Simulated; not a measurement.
# Calculated records

## 1T-MnO2 monolayer in a perpendicular field

The cell holds 3 atoms: 2 O and 1 Mn. Cell: a = 2.868 Å, b = 2.868 Å, c = 19.917 Å, α = 90.0°, β = 90.0°, γ = 120.0°. Vacuum lies along c.

| Property | Result |
| --- | --- |
| method | plane-wave DFT, PBE-D3(BJ), built-in PAW (set soft_1); PAW set soft_1 (and 1 further level or step) |
| program | unnamed code |
| settings of one run | cutoff 420 eV, 18×18×1 k-mesh, smearing width 0.02585 eV, collinear spin, 1 layers, stack 1T-MnO2 monolayer, PAW set soft 1, starting moments 0.05 2.51 0.05 μB |
| cost | 4 runs, 1.8 min in all on 2 threads of Intel Xeon 6975P-C (Granite Rapids), shared host (the runs of this entry) |
| notes | The run is spin-polarised, with a total moment of 3.00 μB a cell (absolute 3.04). The program’s warnings: stability check not made and xc potential rough in thin density. Semilocal functionals give gaps that are too small, and excitons are not included. |
| gap without field | 1.08 eV |
| ionisation energy, upper face | 7.71 eV |
| electron affinity, upper face | 6.62 eV |
| equivalent conductor thickness, atoms held | 3.03 Å |

The induced dipole equals that of a perfect conductor 3.03 Å thick, while the outer atoms lie 1.92 Å apart; an out-of-plane ε follows only once a thickness t is chosen, by 1 − 1/ε = 3.03 Å / t. The gap stays within 0.01 eV of 1.08 eV over the fields run, up to 0.1 V/Å in size.

[Hosts, paths, dates, database ids (printed as entryN), source tags and the programs' standing remarks are cut or masked in the printed files.]

[Maps of the electrostatic potential energy from the program leave out the sawtooth potential of an applied field or a dipole correction, so their vacuum need not be flat; planar profiles and work functions include it.]
